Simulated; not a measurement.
# Band gap of GaAs (4H polytype) (P6_3mc) from density functionals to GW

Wanted: a ladder of band gaps for GaAs (4H polytype) (P6_3mc), cheapest first.

Main program and level: unnamed code; density functionals, hybrids and G0W0, plane waves, PAW.

In doubt: masses and optical values from hybrid runs of this build are listed as unsure (step 6), which bears on the screening that GW takes from such a start.

### Step 1. Starting point

It takes space group P6_3mc (No. 186, hexagonal). Conventional cell: a = 3.996 Å, b = 3.996 Å, c = 13.093 Å, α = 90.00°, β = 90.00°, γ = 120.00°. Nearest to Ga lie 4 As at 2.45 Å. Nearest to Ga lie 4 As at 2.45 to 2.46 Å. Nearest to As lie 4 Ga at 2.45 Å. Nearest to As lie 4 Ga at 2.45 to 2.46 Å. Farther neighbours are not listed.

The structure was relaxed with PBEsol. This is not the form that GaAs usually takes at ambient conditions. The runs that relaxed it are not among those shown.

### Step 2. PBEsol on the 6×6×2 mesh

Levels along a band path, at the cheap level, show where the edges lie and whether the meshes to come will hold them.

This step: DFT, PBEsol, plane waves, PAW; PAW set soft_1.

Input file input.yaml:

```yaml
crystal:
  lattice:
    - [3.9962242475, 0.0, 0.0]
    - [-1.9981121237, 3.4608317175, 0.0]
    - [0.0, 0.0, 13.0929562395]
  atoms:
    - { symbol: Ga, position: [0.0, 0.0, 0.0003025192] }
    - { symbol: Ga, position: [0.3333333333, 0.6666666667, 0.249807979] }
    - { symbol: Ga, position: [0.0, 0.0, 0.5003025192] }
    - { symbol: Ga, position: [0.6666666667, 0.3333333333, 0.749807979] }
    - { symbol: As, position: [0.0, 0.0, 0.1870754393] }
    - { symbol: As, position: [0.3333333333, 0.6666666667, 0.4378140625] }
    - { symbol: As, position: [0.0, 0.0, 0.6870754393] }
    - { symbol: As, position: [0.6666666667, 0.3333333333, 0.9378140625] }
kpoints:
  mp_grid: { grid: [6, 6, 2] }
  band_path:
    path:
      - [[0.0, 0.0, 0.0], [0.5, 0.0, 0.0], [0.33333333, 0.33333333, 0.0], [0.0, 0.0, 0.0], [0.0, 0.0, 0.5], [0.5, 0.0, 0.5], [0.33333333, 0.33333333, 0.5], [0.0, 0.0, 0.5]]
      - [[0.5, 0.0, 0.5], [0.5, 0.0, 0.0]]
      - [[0.33333333, 0.33333333, 0.5], [0.33333333, 0.33333333, 0.0]]
    npoints: 10
hamiltonian:
  xc: pbesol
  pseudopotentials: { kind: paw, paw: { folder: soft_1 }, xc_functional: pbe }
scf:
  occupations: { method: fermi_dirac, width: 0.02 }
  n_extra_bands: 6
output:
  eigenvalues: true
  write_density: true
  write_potential: true
  elf: true
  volumetric_format: npy
```

Command:

```bash
$ dft run input.yaml --threads 8 --pin off --max-ram 17510MiB --backend cpu --events-out ev --progress --plain --runs-dir out
```

Numbers of over 12 decimals in the logs are rounded to 6 here.

Output:

```text
scf.n_extra_bands = 6 over 56 filled bands (N_el = 112.0): the run solves 62 bands
Engine: dft, aarch64-unknown-linux-gnu
Pseudopotentials: kind: paw
Pseudopotential: Ga, paw, valence charge 13, recommended cutoff 420 eV (normal), soft_1/Ga.paw
Pseudopotential: As, paw, valence charge 15, recommended cutoff 420 eV (normal), soft_1/As.paw
Functional definition: PBEsol
  exchange = pbesol_x
  correlation = pbesol_c
Crystal: 8 atoms, lattice volume = 181.079 Å³
Basis set: ecut = 420 eV, 3547 PW (Γ)
Bands: 62, of which v1, the nominal top of the filled ones, is band 56 counted from 1 (55 counted from 0)
Symmetry: 12 space group operations
Space group: P63mc (ITA 186), of the structure as read, at distance tolerance 5.7e-5 Å
k-points: 14 of 72
Non-local potential: Ga, projectors of the file, l = 0: 2, l = 1: 2, l = 2: 3, l = 3: 1
Non-local potential: As, projectors of the file, l = 0: 2, l = 1: 2, l = 2: 3, l = 3: 1
PAW form: soft (Blöchl's): semilocal exchange-correlation on the pseudo side does not see the compensation charge
PAW frozen core: Ga, regenerated for the run's functional, and the local potential with it (the file was generated under x = pbe(κ = 0.804, μ = 0.219515), c = pbe(β = 0.066725))
PAW frozen core: As, regenerated for the run's functional, and the local potential with it (the file was generated under x = pbe(κ = 0.804, μ = 0.219515), c = pbe(β = 0.066725))
PAW one-centre angular grid: Ga, 590 points (default); XC on 64 Gauss nodes
PAW one-centre angular grid: As, 590 points (default); XC on 64 Gauss nodes
Initial density: superposition of atomic densities (chi_scale 0.1, normalization cell, long waves kept (reshape's long-wave potential 0.00 eV rms))
Initial wavefunctions: pseudopotential atomic-orbital guess
Functional: x = pbesol(κ = 0.804, μ = 0.123457), c = pbesol(β = 0.046)
SCF iter   1: F=—  HF=-34227.848229 eV  |F-HF|=—  |Δ(HF+E_count)|=         —  Δρ=4.31e-2  dr2=1.88e0  ethr=3.10e-3  ⟨swp⟩=6.0  Hψ=2958  notcnv=0
preconditioner: auto → Resta (q_TF=auto, 2.518 Å⁻¹)  ε∞=4.0  [insulator: Δε(μ)=0.494 eV  Ē_g=13.579 eV  σ=0.020 eV  W_gap=1.00  n_scr=52 (ndim 8)  ℏωp=23.4 eV  f_vac=0.009  D(μ)=0.00/eV (n_scr^D=0)  ε∞_Penn≈4.0]
SCF iter   2: F=—  HF=-34227.565154 eV  |F-HF|=—  |Δ(HF+E_count)|=   2.83e-1  Δρ=2.38e-2  dr2=6.83e-1  ethr=1.67e-3  ⟨swp⟩=2.0  Hψ=1111  notcnv=0  defer=23
SCF iter   3: F=—  HF=-34227.391345 eV  |F-HF|=—  |Δ(HF+E_count)|=   1.74e-1  Δρ=2.48e-3  dr2=1.77e-2  ethr=6.10e-4  ⟨swp⟩=3.1  Hψ=1411  notcnv=0  defer=23
SCF iter   4: F=—  HF=-34227.386506 eV  |F-HF|=—  |Δ(HF+E_count)|=   4.84e-3  Δρ=2.15e-3  dr2=6.59e-3  ethr=1.58e-5  ⟨swp⟩=2.6  Hψ=1611  notcnv=0  defer=23
SCF iter   5: F=—  HF=-34227.388152 eV  |F-HF|=—  |Δ(HF+E_count)|=   1.65e-3  Δρ=9.28e-4  dr2=1.60e-3  ethr=5.89e-6  ⟨swp⟩=2.0  Hψ=1363  notcnv=0  defer=23
SCF iter   6: F=—  HF=-34227.388556 eV  |F-HF|=—  |Δ(HF+E_count)|=   4.05e-4  Δρ=3.65e-4  dr2=1.97e-4  ethr=1.43e-6  ⟨swp⟩=2.0  Hψ=1660  notcnv=0  defer=23
SCF iter   7: F=—  HF=-34227.388615 eV  |F-HF|=—  |Δ(HF+E_count)|=   5.88e-5  Δρ=6.95e-5  dr2=8.70e-6  ethr=1.75e-7  ⟨swp⟩=2.0  Hψ=1348  notcnv=0  defer=23
SCF iter   8: F=—  HF=-34227.388641 eV  |F-HF|=—  |Δ(HF+E_count)|=   2.58e-5  Δρ=1.59e-5  dr2=5.24e-7  ethr=7.77e-9  ⟨swp⟩=2.0  Hψ=1377  notcnv=0  defer=23
SCF iter   9: F=-34227.388642 eV  HF=-34227.388642 eV  |F-HF|=4.12e-8  |Δ(HF+E_count)|=   9.99e-7  Δρ=5.30e-6  dr2=4.75e-8  ethr=8.93e-11  ⟨swp⟩=8.5  Hψ=3065  notcnv=0
SCF 1 converged in 9 iterations: F = -34227.388642 eV  dr2 = 4.75e-8
[...]
NSCF: frozen V_eff on 93 k-points
SCF converged after 9 iterations
Free energy (F): -34227.388642 eV
Harris-Foulkes:  -34227.388642 eV  (|F-HF|=4.12e-8)
Internal energy: -34227.388641 eV  (E = F + TS)
E sigma→0 (E₀):  -34227.388642 eV
Entropy (-TS):   -0.000000 eV (-0.000 meV/atom)
Fermi energy:    8.039546 eV
--- Per-component energies (eV) ---
  E_band       = -1296.396100
  E_kinetic    = 839.545649
  E_local      = -14668.484219  (includes V_loc(G=0)·N_el)
  E_nonlocal   = -1936.061082
  E_hartree    = 8534.989046
  E_xc         = -531.536117
  E_vxc        = -519.554262  (∫ρ·V_xc dr)
  E_paw        = -15693.109492  (= ΣΔE_a)
  E_vpaw       = -2081.818278  (= ΣTr[D̂ρ^β])
  E_aug_tail   = -0.000988  (compensation charges beyond the density's cutoff)
  E_ewald      = -10780.049077
  E_core_change = 7.317637  (= ΣΔE_core)
  E_smearing   = -0.000000  (= −TS)
  E_closure    = 0.000000  (closes the sum)
  Σ components = -34227.388642   (vs F -34227.388642, Δ=0.00e0)
--- Band table (eV; the first three rows and the last of 14) ---
  k-point 0: bands = [... 52 lower, 7.1417, 7.7316, 7.8129, 7.8129, 8.2522, 8.5778, 9.0369, 9.3438, ... 2 higher]
  k-point 1: bands = [... 52 lower, 7.5751, 7.5751, 7.5751, 7.5751, 8.7318, 8.7318, 9.4448, 9.4448, ... 2 higher]
  k-point 2: bands = [... 52 lower, 6.6608, 6.6739, 7.3388, 7.4743, 9.6754, 9.8380, 10.0611, 10.5871, ... 2 higher]
  k-point 13: bands = [... 52 lower, 5.3718, 5.3718, 5.6976, 5.6976, 9.9194, 9.9194, 11.1347, 11.1347, ... 2 higher]
```

Run time: 6.5 s. Hardware: 8 threads of Arm Neoverse V2, shared host; peak memory 1.2 GiB.

Numbers from this step:

```
filled bands         : 56
gap                  : 0.4393 eV
valence top at       : Γ
conduction bottom at : Γ
least direct gap     : 0.4393 eV
```

The gap is direct, at Γ.

### Step 3. PBEsol+SOC on the 6×6×2 mesh

Spin-orbit coupling can split or shift the edges; a non-collinear run measures by how much.

This step: DFT, PBEsol with spin-orbit coupling, plane waves, PAW; PAW set soft_1.

Input file input.yaml:

```yaml
crystal:
  lattice:
    - [3.9962242475, 0.0, 0.0]
    - [-1.9981121237, 3.4608317175, 0.0]
    - [0.0, 0.0, 13.0929562395]
  atoms:
    - { symbol: Ga, position: [0.0, 0.0, 0.0003025192] }
    - { symbol: Ga, position: [0.3333333333, 0.6666666667, 0.249807979] }
    - { symbol: Ga, position: [0.0, 0.0, 0.5003025192] }
    - { symbol: Ga, position: [0.6666666667, 0.3333333333, 0.749807979] }
    - { symbol: As, position: [0.0, 0.0, 0.1870754393] }
    - { symbol: As, position: [0.3333333333, 0.6666666667, 0.4378140625] }
    - { symbol: As, position: [0.0, 0.0, 0.6870754393] }
    - { symbol: As, position: [0.6666666667, 0.3333333333, 0.9378140625] }
kpoints:
  mp_grid: { grid: [6, 6, 2] }
  band_path:
    path:
      - [0.0, 0.0, 0.0]
      - [0.5, 0.0, 0.0]
      - [0.33333333, 0.33333333, 0.0]
      - [0.0, 0.0, 0.5]
      - [0.5, 0.0, 0.5]
      - [0.33333333, 0.33333333, 0.5]
    npoints: 1
hamiltonian:
  xc: pbesol
  pseudopotentials: { kind: paw_fr, paw: { folder: soft_1 }, xc_functional: pbe }
scf:
  occupations: { method: fermi_dirac, width: 0.02 }
  n_extra_bands: 12
magnetization:
  noncollinear: true
  spin_orbit: true
output:
  eigenvalues: true
```

Output:

```text
[...]
non-collinear run that drives no moment, with spin-orbit: no starting moment large enough to seed its density (crystal.atoms[].spin), no starting occupations that ask for one, no magnetisation constraint and no magnetic field, so the semilocal B_xc is pinned to zero
Crystal: 8 atoms, lattice volume = 181.079 Å³
Basis set: ecut = 420 eV, 3547 PW (Γ)
Bands: 124, of which v1, the nominal top of the filled ones, is band 112 counted from 1 (111 counted from 0)
Symmetry: 12 space group operations + 12 with time reversal
[...]
k-points: 14 of 72
Projection manifold: j_resolved (fully-relativistic pseudo-atomic orbitals)
[...]
SCF iter   1: F=—  HF=-34228.633944 eV  |F-HF|=—  |Δ(HF+E_count)|=         —  Δρ=4.33e-2  dr2=1.89e0  dr2_m=0.00e0 (ungated)  ethr=3.10e-3  |M|=0.00e0 ∫|m|=0.00e0 μB  |m|>n=0.0e0 m-floor=0.0e0 τ_xc=0.0e0  β_m=0.30  ⟨swp⟩=6.4  Hψ=7741  notcnv=0
[...]
site 3: m = (+0.0000, +0.0000, +0.0000) μB, |m| = 0.0000 μB  (R = 1.01 Å)
  site 4: m = (+0.0000, +0.0000, +0.0000) μB, |m| = 0.0000 μB  (R = 1.01 Å)
  site 5: m = (+0.0000, +0.0000, +0.0000) μB, |m| = 0.0000 μB  (R = 1.01 Å)
  site 6: m = (+0.0000, +0.0000, +0.0000) μB, |m| = 0.0000 μB  (R = 1.01 Å)
  site 7: m = (+0.0000, +0.0000, +0.0000) μB, |m| = 0.0000 μB  (R = 1.01 Å)
Free energy (F): -34228.175359 eV
[...]
Internal energy: -34228.175356 eV  (E = F + TS)
E sigma→0 (E₀):  -34228.175357 eV
Entropy (-TS):   -0.000003 eV (-0.000 meV/atom)
Fermi energy:    8.089958 eV
[...]
--- Band table (eV; the first three rows and the last of 14) ---
  k-point 0: bands = [... 108 lower, 7.8731, 7.8731, 7.9244, 7.9244, 8.2540, 8.2540, 8.5780, 8.5780, ... 8 higher]
  k-point 1: bands = [... 108 lower, 7.6834, 7.6834, 7.6834, 7.6834, 8.7316, 8.7316, 8.7316, 8.7316, ... 8 higher]
  k-point 2: bands = [... 108 lower, 7.2798, 7.2994, 7.5196, 7.5241, 9.6556, 9.6912, 9.8189, 9.8540, ... 8 higher]
  k-point 13: bands = [... 108 lower, 5.6831, 5.6831, 5.7120, 5.7120, 9.9100, 9.9100, 9.9268, 9.9268, ... 8 higher]
[key lines of the parts left out:]
SCF converged after 10 iterations
Magnetization: |M| = 0.0000 μB,  M = (+0.0000, +0.0000, +0.0000) μB
```

The job ended after 21 s (8 threads; peak memory 3.5 GiB; 2.7 min of CPU time).

Numbers from this step:

```yaml
gap: 0.3296 eV
valence_top_at: Γ
conduction_bottom_at: Γ
least_direct_gap: 0.3296 eV
```

The gap stands −0.11 eV against PBEsol.

### Step 4. HSE06 on the 6×6×2 mesh

HSE06 mixes in a quarter of exact exchange at short range. Exchange couples all pairs of k points, which makes a full band path dear, so levels are read on the mesh and at chosen points.

This step: DFT, HSE06, plane waves, PAW; PAW set soft_1.

input.yaml, as its differences from that of step 3:

```diff
@@ -26,10 +26,7 @@
 hamiltonian:
-  xc: pbesol
-  pseudopotentials: { kind: paw_fr, paw: { folder: soft_1 }, xc_functional: pbe }
+  xc: hse06
+  pseudopotentials: { kind: paw, paw: { folder: soft_1 } }
 scf:
-  occupations: { method: fermi_dirac, width: 0.02 }
-  n_extra_bands: 12
-magnetization:
-  noncollinear: true
-  spin_orbit: true
+  occupations: { method: fixed }
+  n_extra_bands: 6
 output:
```

Output:

```text
[...]
davidson cushion auto → on  (no smearing: the cushion is to keep the highest requested band from converging to the state above it; pin scf.eigensolver.cushion to override)
Crystal: 8 atoms, lattice volume = 181.079 Å³
Basis set: ecut = 420 eV, 3547 PW (Γ)
Bands: 62, of which v1, the nominal top of the filled ones, is band 56 counted from 1 (55 counted from 0)
[... 1 set-up line as in the run before ...]
[...]
k-points: 14 of 72
[...]
Fermi energy:    7.540940 eV
[...]
--- Band table (eV; the first three rows and the last of 14) ---
  k-point 0: bands = [... 52 lower, 6.8234, 7.4638, 7.5409, 7.5409, 8.9510, 9.1237, 9.6146, 9.9513, ... 2 higher]
  k-point 1: bands = [... 52 lower, 7.2897, 7.2897, 7.2897, 7.2897, 9.2888, 9.2888, 10.0582, 10.0582, ... 2 higher]
  k-point 2: bands = [... 52 lower, 6.3088, 6.3230, 7.0563, 7.1790, 10.2574, 10.3895, 10.6249, 11.1920, ... 2 higher]
  k-point 13: bands = [... 52 lower, 4.9376, 4.9376, 5.2675, 5.2675, 10.4048, 10.4048, 11.7576, 11.7576, ... 2 higher]
[key lines of the parts left out:]
Free energy (F): -34566.385324 eV
```

Elapsed: 84 s, on 8 threads; peak memory 4.4 GiB.

This step gave:

```yaml
gap: 1.410 eV
valence_top_at: Γ
conduction_bottom_at: Γ
least_direct_gap: 1.410 eV
```

The gap stands +0.97 eV against PBEsol.

### Step 5. G0W0@PBEsol, 6×6×2 mesh, 540 empty bands, screening to 120 eV, PAW set soft_1 files

Now the one-shot GW correction: screening in the RPA, then the self-energy of the levels asked for. This step takes PAW set soft_1 files.

This step: G0W0 on PBEsol, plane waves, PAW; PAW set soft_1.

input.yaml, as its differences from that of step 4:

```diff
@@ -16,18 +16,12 @@
   mp_grid: { grid: [6, 6, 2] }
-  band_path:
-    path:
-      - [0.0, 0.0, 0.0]
-      - [0.5, 0.0, 0.0]
-      - [0.33333333, 0.33333333, 0.0]
-      - [0.0, 0.0, 0.5]
-      - [0.5, 0.0, 0.5]
-      - [0.33333333, 0.33333333, 0.5]
-    npoints: 1
 hamiltonian:
-  xc: hse06
-  pseudopotentials: { kind: paw, paw: { folder: soft_1 } }
+  xc: pbesol
+  pseudopotentials: { kind: paw, paw: { folder: soft_1 }, xc_functional: pbe }
 scf:
   occupations: { method: fixed }
-  n_extra_bands: 6
-output:
-  eigenvalues: true
+gw:
+  n_empty_bands: 540
+  ecut_chi: 120.0
+  qp_bands: [v2, c2]
+  qp_kpoints: band_edges
+  screening: { model: contour_deformation }
```

Output:

```text
[...]
Crystal: 8 atoms, lattice volume = 181.079 Å³
Basis set: ecut = 420 eV, 3547 PW (Γ)
Bands: 68, of which v1, the nominal top of the filled ones, is band 56 counted from 1 (55 counted from 0)
[... 1 set-up line as in the run before ...]
[...]
k-points: 14 of 72
[...]
12    58     10.6982    -8.5301    -4.1672   -12.8616  0.7445    10.8641    10.8624  root
    13    55      5.6976   -15.6860     1.7460   -13.4951  0.7249     5.2297     5.2527  root ?
    13    56      5.6976   -15.6860     1.7460   -13.4951  0.7249     5.2297     5.2527  root ?
    13    57      9.9195    -7.4555    -3.8954   -11.4370  0.7567    10.0059    10.0055  root
    13    58      9.9195    -7.4555    -3.8954   -11.4370  0.7567    10.0059    10.0055  root
[key lines of the parts left out:]
SCF converged after 9 iterations
Free energy (F): -34227.388642 eV
Fermi energy:    7.812898 eV
```

The job ended after 16 min (8 threads; peak memory 8.5 GiB).

Numbers from this step:

* bands summed: 596
* RPA ε∞ on this mesh (eigenvalues): 38.91, 54.79, 54.79
* plane waves in the screening matrix: 563
* G0W0 gap on the mesh: 1.228 eV
* k of the valence top: 0, 0, 0
* k of the conduction bottom: 0, 0, 0
* starting gap on the mesh: 0.4393 eV
* least direct G0W0 gap on the computed points: 1.228 eV

The gap on the mesh goes from 0.44 eV to 1.23 eV, a correction of +0.79 eV. Between the two edge states, bare exchange in place of the xc potential would open the gap by 5.43 eV, and correlation takes back 4.64 eV.

### Step 6. G0W0@HSE06, 6×6×2 mesh, 540 empty bands, screening to 120 eV, PAW set soft_1 files

One-shot GW remembers its start. Another functional's orbitals and levels show by how much.

This step: G0W0 on HSE06, plane waves, PAW; PAW set soft_1.

input.yaml, as its differences from that of step 5:

```diff
@@ -17,4 +17,4 @@
 hamiltonian:
-  xc: pbesol
-  pseudopotentials: { kind: paw, paw: { folder: soft_1 }, xc_functional: pbe }
+  xc: hse06
+  pseudopotentials: { kind: paw, paw: { folder: soft_1 } }
 scf:
```

Output:

```text
[...]
Crystal: 8 atoms, lattice volume = 181.079 Å³
Basis set: ecut = 420 eV, 3547 PW (Γ)
Bands: 68, of which v1, the nominal top of the filled ones, is band 56 counted from 1 (55 counted from 0)
[... 1 set-up line as in the run before ...]
[...]
k-points: 14 of 72
[...]
SCF iter   1: F=—  HF=-34559.279273 eV  |F-HF|=—  |Δ(HF+E_count)|=         —  Δρ=4.33e-2  dr2=1.74e0  ethr=1.00e-1  ⟨swp⟩=5.6  Hψ=2662  notcnv=0
[...]
1    57      9.2888    -9.4130    -3.6346   -13.0696  0.8021     9.3108     9.3108  root
     1    58      9.2888    -9.4130    -3.6346   -13.0696  0.8021     9.3108     9.3108  root
[...]
13    55      5.2675   -15.7031     1.5939   -13.8857  0.7738     5.0432     5.0440  root
    13    56      5.2675   -15.7031     1.5939   -13.8857  0.7738     5.0432     5.0440  root
    13    57     10.4048    -7.0684    -3.7292   -10.6661  0.8028    10.2736    10.2733  root
    13    58     10.4048    -7.0684    -3.7292   -10.6661  0.8028    10.2736    10.2733  root
[key lines of the parts left out:]
Free energy (F): -34566.385324 eV
Fermi energy:    7.540942 eV
```

Wall time 19 min (8 threads); peak memory 5.9 GiB; 2.4 h of CPU time.

This step gave:

```
bands summed                                 : 596
RPA ε∞ on this mesh (eigenvalues)            : 9.972, 11.23, 11.23
plane waves in the screening matrix          : 563
G0W0 gap on the mesh                         : 1.776 eV
k of the valence top                         : 0, 0, 0
k of the conduction bottom                   : 0, 0, 0
starting gap on the mesh                     : 1.410 eV
least direct G0W0 gap on the computed points : 1.776 eV
```

Against the run with 6×6×2 mesh, 540 empty bands, screening to 120 eV, PAW set soft_1 files on PBEsol, the gap moves by +0.55 eV, while the start moved by +0.97 eV.

### Step 7. All levels together

Times are wall times on 8 threads of Arm Neoverse V2, shared host, good to a factor of about two. G0W0 rows are gaps on the mesh, lowered by the amount that the mesh misses the start's edges, a rough step that assumes the same correction there, and left as they are where G0W0 moved an edge. Each GW time includes its own self-consistent start, and the row with a band path holds that path's cost.

```csv
level,mesh,"empty bands, cutoff",gap (eV),least direct gap (eV),time
PBEsol,6×6×2,-,0.44,0.44,6.5 s
PBEsol+SOC,6×6×2,-,0.33,0.33,21 s
HSE06,6×6×2,-,1.41,1.41,84 s
G0W0@PBEsol,6×6×2,"540, 120 eV",1.23,-,16 min
G0W0@HSE06,6×6×2,"540, 120 eV",1.78,-,19 min
```

### Step 8. Results

| Property | Result |
| --- | --- |
| PBEsol | 0.44 eV |
| PBEsol+SOC | 0.33 eV |
| HSE06 | 1.41 eV |
| G0W0@PBEsol | 1.23 eV (596 bands) |
| G0W0@HSE06 | 1.78 eV (596 bands) |
| how G0W0 is read | gap on the mesh, lowered by the amount that the mesh misses the start's edges, a rough step that assumes the same correction there |
| known limits | not at the basis limit; mesh may overstate the screening; no spin-orbit coupling; coarse k mesh |

In words: The lowest rung within 0.25 eV of G0W0@PBEsol is HSE06 (1.41 eV), though that yardstick moves with the start of G0W0. Of the functionals, HSE06 lies nearest G0W0@PBEsol (+0.18 eV), at 0.088 times its time. The G0W0 values span 0.55 eV over their starting points, which themselves span 0.97 eV. Spin-orbit coupling changes the PBEsol gap by −0.11 eV; only rows marked SOC hold it. Bands and cutoff are finite, so the gap is not at the basis limit. The miss can reach some tenths of an eV and take either sign; the mesh is an error of its own. The 6×6×2 mesh is coarse for this cell (its supercell is 24 Å along the shortest edge). The RPA ε∞ on it, from the PBEsol start, is 38.91 and 54.79; such meshes misread the long-range screening, most where the gap is narrow. For the PBEsol start: The RPA ε∞ on this mesh reaches over 25; with a narrow direct gap a coarse mesh can overstate it, and the correction is then too small.

[Paths, hosts, dates, memory and timing lines, banners, echoed tables and standing remarks are left out of the program output.]

[Logs are printed without paths, hosts, clocks, repeated set-up lines and the standing remarks that a program may print on its own settings, such as how far it seeks lower states.]

[Runs of the session that timed out or met a known fault of the program may be left out.]

[Cells called generated may have been cut or substituted from an entry of the Crystallography Open Database or the Materials Project.]

[Hosts, paths, dates, database ids (printed as entryN), source tags and the programs' standing remarks are cut or masked in the printed files.]
